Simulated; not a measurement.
# How the conductance of HfB2/SiC/NbC changes with thickness, part 4 of 6

How fast does the current through HfB2/SiC/NbC fall with each added layer? The lower electrode is HfB2 AlB2(0001), the upper one NbC rock salt(111); the barrier is SiC wurtzite(0001) (whole bilayers). In the first transport cell, after relaxation, the nearest pair of electrode and barrier is B–Si at 2.99 Å, along the normal, too long for a bond, at the lower face and C–C at 2.39 Å, along the normal, at the upper one. A gap without bonds adds to the barrier. All share a net of side 3.15 Å, which strains the lower electrode by +0.0 %, the upper one by -1.0 % and the barrier by +1.9 %, against typed lattice constants near PBE's. The first steps treat the bulk electrodes alone.

PBE DFT, plane waves, PAW files (the session's first sound run).

So far, transmission at the Fermi level (a spin, zone mean): step 5 (transmission over a wide range of energy) 0.0640. Also channels of the lower lead: step 5 0.340.

**6. Conductance, atomic planes in the barrier 4, gap between the electrodes 7.38 Å**

Level of this step: PBE DFT, plane waves, PAW files; ballistic transmission by layer matching between semi-infinite leads.

System of this step: HfB2/SiC/NbC. The cell holds 42 atoms: 16 B, 7 Hf, 10 C, 2 Si and 7 Nb. Its edges and angles: a = 3.150 Å, b = 3.150 Å, c = 63.750 Å, α = 90.0°, β = 90.0°, γ = 120.0°. Regions: left electrode, 23 atoms (16 B and 7 Hf); barrier, 4 atoms (2 C and 2 Si); right electrode, 15 atoms (8 C and 7 Nb). Vacuum lies along c.

The conductance needs T(E) within ten thermal energies of the Fermi level, on steps under 1.5 kT, and a finer mesh (30×30), since the current can rest on few wavevectors.

The input, input.yaml:

```yaml
crystal:
  lattice:
    - [3.15, 0.0, 0.0]
    - [-1.575, 2.7279800219, 0.0]
    - [0.0, 0.0, 63.7501616423]
  atoms:
    - { symbol: B, position: [0.33333333, 0.66666667, 0.1098036432] }
    - { symbol: B, position: [0.66666667, 0.33333333, 0.1098036432] }
    - { symbol: Hf, position: [0.0, 0.0, 0.1371391081] }
    - { symbol: B, position: [0.33333333, 0.66666667, 0.1644745731] }
    - { symbol: B, position: [0.66666667, 0.33333333, 0.1644745731] }
    - { symbol: Hf, position: [0.0, 0.0, 0.191810038] }
    - { symbol: B, position: [0.33333333, 0.66666667, 0.219145503] }
    - { symbol: B, position: [0.66666667, 0.33333333, 0.219145503] }
    - { symbol: Hf, position: [0.0, 0.0, 0.2464809679] }
    - { symbol: B, position: [0.33333333, 0.66666667, 0.2738164329] }
    - { symbol: B, position: [0.66666667, 0.33333333, 0.2738164329] }
    - { symbol: Hf, position: [0.0, 0.0, 0.3011518979] }
    - { symbol: B, position: [0.33333333, 0.66666667, 0.3284873628] }
    - { symbol: B, position: [0.66666667, 0.33333333, 0.3284873628] }
    - { symbol: Hf, position: [0.0, 0.0, 0.3558228278] }
    - { symbol: B, position: [0.33333333, 0.66666667, 0.3831582927] }
    - { symbol: B, position: [0.66666667, 0.33333333, 0.3831582927] }
    - { symbol: Hf, position: [0.0, 0.0, 0.4104937577] }
    - { symbol: B, position: [0.33333333, 0.66666667, 0.4378292227] }
    - { symbol: B, position: [0.66666667, 0.33333333, 0.4378292227] }
    - { symbol: Hf, position: [0.0, 0.0, 0.4651646876] }
    - { symbol: B, position: [0.33333333, 0.66666667, 0.4910489106] }
    - { symbol: B, position: [0.66666667, 0.33333333, 0.4910436077] }
    - { symbol: C, position: [0.0, 0.0, 0.5325646981] }
    - { symbol: Si, position: [0.33333333, 0.66666667, 0.5379956136] }
    - { symbol: C, position: [0.33333333, 0.66666667, 0.5693785907] }
    - { symbol: Si, position: [0.0, 0.0, 0.5805021914] }
    - { symbol: C, position: [0.33333333, 0.66666667, 0.6068814688] }
    - { symbol: Nb, position: [0.66666667, 0.33333333, 0.624930577] }
    - { symbol: C, position: [0.0, 0.0, 0.645335637] }
    - { symbol: Nb, position: [0.33333333, 0.66666667, 0.665740697] }
    - { symbol: C, position: [0.66666667, 0.33333333, 0.6861457569] }
    - { symbol: Nb, position: [0.0, 0.0, 0.7065508169] }
    - { symbol: C, position: [0.33333333, 0.66666667, 0.7269558769] }
    - { symbol: Nb, position: [0.66666667, 0.33333333, 0.7473609369] }
    - { symbol: C, position: [0.0, 0.0, 0.7677659969] }
    - { symbol: Nb, position: [0.33333333, 0.66666667, 0.7881710569] }
    - { symbol: C, position: [0.66666667, 0.33333333, 0.8085761169] }
    - { symbol: Nb, position: [0.0, 0.0, 0.8289811769] }
    - { symbol: C, position: [0.33333333, 0.66666667, 0.8493862369] }
    - { symbol: Nb, position: [0.66666667, 0.33333333, 0.8697912969] }
    - { symbol: C, position: [0.0, 0.0, 0.8901963568] }
kpoints:
  mp_grid: { grid: [12, 12, 1] }
scf:
  occupations: { method: fermi_dirac, width: 0.1 }
  max_iter: 150
hamiltonian:
  xc: pbe
output:
  transmission:
    kmesh: [30, 30]
    e_range: [-0.26, 0.27]
    de: 0.0375
    leads: [[9, 12], [34, 36]]
```

Command:

```bash
> dft run input.yaml --threads 4 --pin off --max-ram 10240MiB --backend cpu --events-out ev --progress --plain --runs-dir out
```

Numbers of over 12 decimals in the logs are rounded to 6 here.

The program printed:

```text
[...]
Crystal: 42 atoms, lattice volume = 547.814 Å³
Basis set: ecut = 420 eV, 10605 PW (Γ)
Bands: 227, of which v1, the nominal top of the filled ones, is band 185 counted from 1 (184 counted from 0)
Symmetry: 6 space group operations
[...]
k-points: 19 of 144 (time reversal used)
[...]
SCF iter   1: F=—  HF=-148209.788593 eV  |F-HF|=—  |Δ(HF+E_count)|=         —  Δρ=8.82e-3  dr2=1.57e1  ethr=1.77e-3  ⟨swp⟩=7.2  Hψ=19620  notcnv=0  defer=134
[...]
SCF iter  10: F=-148209.571296 eV  HF=-148209.571296 eV  |F-HF|=2.16e-8  |Δ(HF+E_count)|=   3.87e-9  Δρ=1.09e-6  dr2=2.57e-8  ethr=2.71e-11  ⟨swp⟩=3.2  Hψ=8346  notcnv=0
SCF 1 converged in 10 iterations: F = -148209.571296 eV  dr2 = 2.57e-8
[...]
transmission: 423 of 4186 steps passed
transmission: 841 of 4186 steps passed
[...]
transmission: 4186 of 4186 steps passed
SCF converged after 10 iterations
Free energy (F): -148209.571296 eV
[...]
Internal energy: -148209.169460 eV  (E = F + TS)
E sigma→0 (E₀):  -148209.370378 eV
Entropy (-TS):   -0.401836 eV (-9.568 meV/atom)
Fermi energy:    12.763638 eV
[...]
--- Band table (eV; the first three rows and the last of 19) ---
  k-point 0: bands = [... 181 lower, 12.8433, 12.8745, 12.8745, 13.0337, 13.0337, 13.0878, 13.2406, 13.2406, ... 38 higher]
  k-point 1: bands = [... 181 lower, 12.7033, 12.9447, 12.9931, 13.1202, 13.2176, 13.2951, 13.3004, 13.4496, ... 38 higher]
  k-point 2: bands = [... 181 lower, 12.2202, 12.3961, 12.4353, 12.7494, 12.9104, 13.2363, 13.2415, 13.5574, ... 38 higher]
  k-point 18: bands = [... 181 lower, 12.8652, 12.9523, 13.1272, 13.1272, 13.6541, 13.6653, 13.6936, 13.9342, ... 38 higher]
--- Transmission ---
  basis      : 73 plane waves across, 46 finite elements along
  points     : 91, standing for a mesh of 30 x 30
  filling    : by the input's occupations and mesh, since the crystals that have channels conduct as metals do. If one of these is a semiconductor, that mesh has misplaced its level
[...]
filled         : 125.1 meV under the level at which it is neutral
    channels       : 3.344444e-1 a spin
    conductance    : 2.7991e14 S/m² at 300 K; may be off by some 0.0 % by where its bands' edges are placed, 21.9 % from the k-mesh, 9.6 % from the distance to neutral
    slowest decay  : 0.0290 /Å at (0.4333, 0.1333)
[...]
filled         : 1.1 meV over the level at which it is neutral
    channels       : 1.233333e0 a spin
[...]
slowest decay  : 0.2025 /Å at (0.3333, 0.3000)
  junction   : crystal 0 to crystal 1, 21.11 to 47.52 Å
    transmission   : 1.477664e-1 a spin
    conductance    : 1.2249e14 S/m² at 300 K (1.2637e14 on every other point, 1.2140e14 on every other energy)
    error estimate : 0.9 % from the energy spacing and 0.0 % from band edges of the leads and from resonances (wavevectors taken as independent; lower de), 19.5 % from the k-mesh, 33.7 % from the steps of its leads' Hamiltonians or their offsets (lay more layers), 11.0 % from the distance to neutral
    resistance     : 5.9302e-3 Ω µm² beyond half of each lead's own
```

The job ended after 5 min (4 threads of Intel Xeon at 2.50GHz (Skylake/Cascade Lake), shared host; peak memory 3.6 GiB).

Numbers from this step:

```yaml
free_energy: -148209.5713 eV
fermi_energy: 12.76 eV
transmission_at_the_fermi_level_a_spin_zone_mean: 0.1478
channels_of_the_lower_lead: 0.3344
channels_of_the_upper_lead: 1.233
potential_step_in_the_lower_lead: 60.6 meV
ballistic_conductance_of_the_lower_lead: 2.80e14 S/m²
potential_step_in_the_upper_lead: 10.4 meV
ballistic_conductance_of_the_upper_lead: 1.12e15 S/m²
junction_conductance: 1.22e14 S/m²
error_estimates_by_source_in_the_log_s_order: 0.9, 0, 19.5, 33.7, 11 %
resistance_area_product_beyond_the_leads: 0.005930 Ω um²
```

One spin. Table of transmission, zone mean by energy, zero at the Fermi level:

```csv
energy (eV),"transmission, zone mean"
-0.260,0.0688
-0.223,0.0712
-0.185,0.0750
-0.147,0.0762
-0.110,0.0939
-0.072,0.114
-0.035,0.130
0.003,0.148
0.040,0.139
0.077,0.127
0.115,0.116
0.152,0.114
0.190,0.131
0.228,0.134
0.265,0.130
```

One spin. The open channels, zone mean by energy, zero at the Fermi level:

```csv
energy (eV),lower lead,upper lead
-0.260,0.194,1.12
-0.223,0.188,1.11
-0.185,0.208,1.13
-0.147,0.201,1.15
-0.110,0.228,1.14
-0.072,0.268,1.23
-0.035,0.308,1.25
0.003,0.334,1.23
0.040,0.321,1.24
0.077,0.348,1.25
0.115,0.328,1.25
0.152,0.328,1.26
0.190,0.421,1.27
0.228,0.428,1.29
0.265,0.401,1.31
```

Transmission over k1 and k2. At 0.0025 eV from the Fermi level.

Ten even steps from '0' (0.000) to '9' (0.927), each cell a mean:
```
000000020200000000007700059100
000000000300000000005900004720
000000000540000000007900000186
500000000082000000004600000004
210000000028000000000300000000
000000000001100000000100001110
510353200000720000027501369787
200013660000765000087100022112
000000000557777776600000000000
000000000037767767700000000000
000000000002778977800000000000
000000000000776776771000000000
000000000000767767776400000000
000000000057111177711107500000
587696100584000004600000465100
224342210220000000300000002201
000000000200000000080000000002
520000000520000000047000000000
286000000970000000006300000000
004720000950000000000400000000
000293000860000000000101000000
000026300560000000004400340000
```
Columns: k1 (b1) from -0.5 to 0.467; rows upwards: k2 (b2) from -0.5 to 0.467.

G = 1.2e14 S/m² (1/G = 0.00816 Ω µm²). The largest error estimate is 34 %, from the leads' potential steps. In the worse lead the potential repeats within 61 meV, which the program flags as too much for a lead, so G carries that doubt. By hand, Landauer's formula with T at one energy: G = (e²/h) ΣT / A = 3.874e-5 S × 0.296 / 8.593 Å² = 1.3e14 S/m², with T summed over both spins. The printed value averages T over the Fermi window and is 0.92 times this.

**7. Conductance, 46 atoms**

System of this step: HfB2/SiC/NbC. The cell holds 46 atoms: 16 B, 7 Hf, 12 C, 4 Si and 7 Nb. Cell: a = 3.150 Å, b = 3.150 Å, c = 68.773 Å, α = 90.0°, β = 90.0°, γ = 120.0°. Regions: left electrode, 23 atoms (16 B and 7 Hf); barrier, 8 atoms (4 C and 4 Si); right electrode, 15 atoms (8 C and 7 Nb). Vacuum lies along c.

Barrier layers are added or taken out in the middle, and the relaxed faces stay.

The input, input.yaml:

```yaml
crystal:
  lattice:
    - [3.15, 0.0, 0.0]
    - [-1.575, 2.7279800219, 0.0]
    - [0.0, 0.0, 68.7725331695]
  atoms:
    - { symbol: B, position: [0.33333333, 0.66666667, 0.1017848213] }
    - { symbol: B, position: [0.66666667, 0.33333333, 0.1017848213] }
    - { symbol: Hf, position: [0.0, 0.0, 0.1271240117] }
    - { symbol: B, position: [0.33333333, 0.66666667, 0.152463202] }
    - { symbol: B, position: [0.66666667, 0.33333333, 0.152463202] }
    - { symbol: Hf, position: [0.0, 0.0, 0.1778023924] }
    - { symbol: B, position: [0.33333333, 0.66666667, 0.2031415828] }
    - { symbol: B, position: [0.66666667, 0.33333333, 0.2031415828] }
    - { symbol: Hf, position: [0.0, 0.0, 0.2284807731] }
    - { symbol: B, position: [0.33333333, 0.66666667, 0.2538199635] }
    - { symbol: B, position: [0.66666667, 0.33333333, 0.2538199635] }
    - { symbol: Hf, position: [0.0, 0.0, 0.2791591539] }
    - { symbol: B, position: [0.33333333, 0.66666667, 0.3044983442] }
    - { symbol: B, position: [0.66666667, 0.33333333, 0.3044983442] }
    - { symbol: Hf, position: [0.0, 0.0, 0.3298375346] }
    - { symbol: B, position: [0.33333333, 0.66666667, 0.3551767249] }
    - { symbol: B, position: [0.66666667, 0.33333333, 0.3551767249] }
    - { symbol: Hf, position: [0.0, 0.0, 0.3805159153] }
    - { symbol: B, position: [0.33333333, 0.66666667, 0.4058551057] }
    - { symbol: B, position: [0.66666667, 0.33333333, 0.4058551057] }
    - { symbol: Hf, position: [0.0, 0.0, 0.431194296] }
    - { symbol: B, position: [0.33333333, 0.66666667, 0.4551882268] }
    - { symbol: B, position: [0.66666667, 0.33333333, 0.4551833111] }
    - { symbol: C, position: [0.0, 0.0, 0.4936721686] }
    - { symbol: Si, position: [0.33333333, 0.66666667, 0.4987064711] }
    - { symbol: C, position: [0.33333333, 0.66666667, 0.5277975889] }
    - { symbol: Si, position: [0.0, 0.0, 0.5359332022] }
    - { symbol: C, position: [0.0, 0.0, 0.5641234615] }
    - { symbol: Si, position: [0.33333333, 0.66666667, 0.572618956] }
    - { symbol: C, position: [0.33333333, 0.66666667, 0.6008263302] }
    - { symbol: Si, position: [0.0, 0.0, 0.6111375883] }
    - { symbol: C, position: [0.33333333, 0.66666667, 0.6355904203] }
    - { symbol: Nb, position: [0.66666667, 0.33333333, 0.6523214248] }
    - { symbol: C, position: [0.0, 0.0, 0.6712363289] }
    - { symbol: Nb, position: [0.33333333, 0.66666667, 0.6901512331] }
    - { symbol: C, position: [0.66666667, 0.33333333, 0.7090661372] }
    - { symbol: Nb, position: [0.0, 0.0, 0.7279810414] }
    - { symbol: C, position: [0.33333333, 0.66666667, 0.7468959455] }
    - { symbol: Nb, position: [0.66666667, 0.33333333, 0.7658108497] }
    - { symbol: C, position: [0.0, 0.0, 0.7847257538] }
    - { symbol: Nb, position: [0.33333333, 0.66666667, 0.803640658] }
    - { symbol: C, position: [0.66666667, 0.33333333, 0.8225555621] }
    - { symbol: Nb, position: [0.0, 0.0, 0.8414704663] }
    - { symbol: C, position: [0.33333333, 0.66666667, 0.8603853704] }
    - { symbol: Nb, position: [0.66666667, 0.33333333, 0.8793002745] }
    - { symbol: C, position: [0.0, 0.0, 0.8982151787] }
kpoints:
  mp_grid: { grid: [12, 12, 1] }
scf:
  occupations: { method: fermi_dirac, width: 0.1 }
  max_iter: 150
hamiltonian:
  xc: pbe
output:
  transmission:
    kmesh: [30, 30]
    e_range: [-0.26, 0.27]
    de: 0.0375
    leads: [[9, 12], [38, 40]]
```

The program printed:

```text
[...]
Crystal: 46 atoms, lattice volume = 590.972 Å³
Basis set: ecut = 420 eV, 11437 PW (Γ)
Bands: 239, of which v1, the nominal top of the filled ones, is band 193 counted from 1 (192 counted from 0)
Symmetry: 6 space group operations
[...]
k-points: 19 of 144 (time reversal used)
[...]
SCF iter   1: F=—  HF=-149983.742159 eV  |F-HF|=—  |Δ(HF+E_count)|=         —  Δρ=9.27e-3  dr2=2.70e1  ethr=1.77e-3  ⟨swp⟩=7.2  Hψ=21028  notcnv=0  defer=162
[...]
SCF iter  12: F=-149983.519500 eV  HF=-149983.519500 eV  |F-HF|=1.43e-8  |Δ(HF+E_count)|=  1.16e-10  Δρ=1.07e-6  dr2=2.23e-8  ethr=2.60e-11  ⟨swp⟩=15.9  Hψ=17055  notcnv=0
SCF 1 converged in 12 iterations: F = -149983.519500 eV  dr2 = 2.23e-8
[...]
transmission: 477 of 4732 steps passed
transmission: 949 of 4732 steps passed
[...]
transmission: 4732 of 4732 steps passed
SCF converged after 12 iterations
Free energy (F): -149983.519500 eV
[...]
Internal energy: -149983.097198 eV  (E = F + TS)
E sigma→0 (E₀):  -149983.308349 eV
Entropy (-TS):   -0.422301 eV (-9.180 meV/atom)
Fermi energy:    12.539664 eV
[...]
--- Band table (eV; the first three rows and the last of 19) ---
  k-point 0: bands = [... 189 lower, 12.6498, 12.6498, 12.7030, 12.8078, 12.8078, 12.8504, 13.0130, 13.0130, ... 42 higher]
  k-point 1: bands = [... 189 lower, 12.6158, 12.7204, 12.7598, 12.9410, 12.9972, 13.0756, 13.0873, 13.1888, ... 42 higher]
  k-point 2: bands = [... 189 lower, 12.0046, 12.1724, 12.3733, 12.6140, 12.6865, 12.9938, 13.0119, 13.3328, ... 42 higher]
  k-point 18: bands = [... 189 lower, 12.6409, 12.6433, 12.9027, 12.9027, 13.3401, 13.4407, 13.4688, 13.5539, ... 42 higher]
--- Transmission ---
  basis      : 73 plane waves across, 52 finite elements along
  points     : 91, standing for a mesh of 30 x 30
[...]
filled         : 121.2 meV under the level at which it is neutral
    channels       : 3.344444e-1 a spin
[...]
slowest decay  : 0.0272 /Å at (0.4333, 0.1333)
[...]
filled         : 0.2 meV under the level at which it is neutral
    channels       : 1.233333e0 a spin
[...]
slowest decay  : 0.2029 /Å at (0.3333, 0.3000)
  junction   : crystal 0 to crystal 1, 21.11 to 52.55 Å
    transmission   : 5.552699e-2 a spin
[...]
resistance     : 1.9332e-2 Ω µm² beyond half of each lead's own
```

The job ended after 5.8 min (4 threads; peak memory 4 GiB).

This step gave:

| Quantity | Value |
| --- | --- |
| free energy | -149983.5195 eV |
| Fermi energy | 12.54 eV |
| transmission at the Fermi level (a spin, zone mean) | 0.05553 |
| potential step in the lower lead | 59.8 meV |
| ballistic conductance of the lower lead | 2.82e14 S/m² |
| potential step in the upper lead | 11.9 meV |
| junction conductance | 4.64e13 S/m² |
| error estimates by source, in the log's order | 1.3, 0, 17.3, 63.6, 7.2 % |
| resistance-area product beyond the leads | 0.01933 Ω um² |

One spin. The transmission, zone mean by energy, zero at the Fermi level:

```csv
energy (eV),"transmission, zone mean"
-0.260,0.0169
-0.223,0.0201
-0.185,0.0276
-0.147,0.0337
-0.110,0.0358
-0.072,0.0501
-0.035,0.0452
0.003,0.0555
0.040,0.0516
0.077,0.0618
0.115,0.0521
0.152,0.0363
0.190,0.0334
0.228,0.0301
0.265,0.0288
```

One spin. The open channels, zone mean by energy, zero at the Fermi level:

```csv
energy (eV),lower lead,upper lead
-0.260,0.194,1.12
-0.223,0.188,1.11
-0.185,0.208,1.13
-0.147,0.201,1.15
-0.110,0.228,1.14
-0.072,0.268,1.23
-0.035,0.308,1.25
0.003,0.334,1.23
0.040,0.321,1.24
0.077,0.348,1.25
0.115,0.328,1.25
0.152,0.328,1.26
0.190,0.421,1.27
0.228,0.414,1.29
0.265,0.401,1.31
```

Transmission over k1 and k2. At 0.0025 eV from the Fermi level.

Ten even steps from '0' (0.000) to '9' (0.706), each cell a mean:
```
000000000100000000001900091000
000000000000000000000100001000
000000000000000000001200000011
500000000000000000004900000008
200000000001000000000200000000
000000000000000000000000010001
500000000000200000000000391017
200000010000332000010000020000
000000000123444332200000000000
000000000013457743200000000000
000000000000459885300000000000
000000000000345885430000000000
000000000000223444432100000000
000000000001000033300001000000
541018100000000001200000000000
240004200000000000000000000000
000000000100000000010000000000
540000000820000000000000000000
241000000520000000000000000000
000000000100000000000000000000
000015000700000000000000000000
000007300740000000004400340000
```
Columns: k1 (b1) from -0.5 to 0.467; rows upwards: k2 (b2) from -0.5 to 0.467.

G = 4.6e13 S/m² (1/G = 0.0216 Ω µm²), 0.38 times the step before of this kind. The largest error estimate is 64 %, from the leads' potential steps. In the worse lead the potential repeats within 60 meV, which the program flags as too much for a lead, so G carries that doubt.

(Continued in part 5 of 6.)

[Logs are printed without paths, hosts, clocks, repeated set-up lines and the standing remarks that a program may print on its own settings, such as how far it seeks lower states.]

[Hosts, paths, dates, database ids (printed as entryN), source tags and the programs' standing remarks are cut or masked in the printed files.]
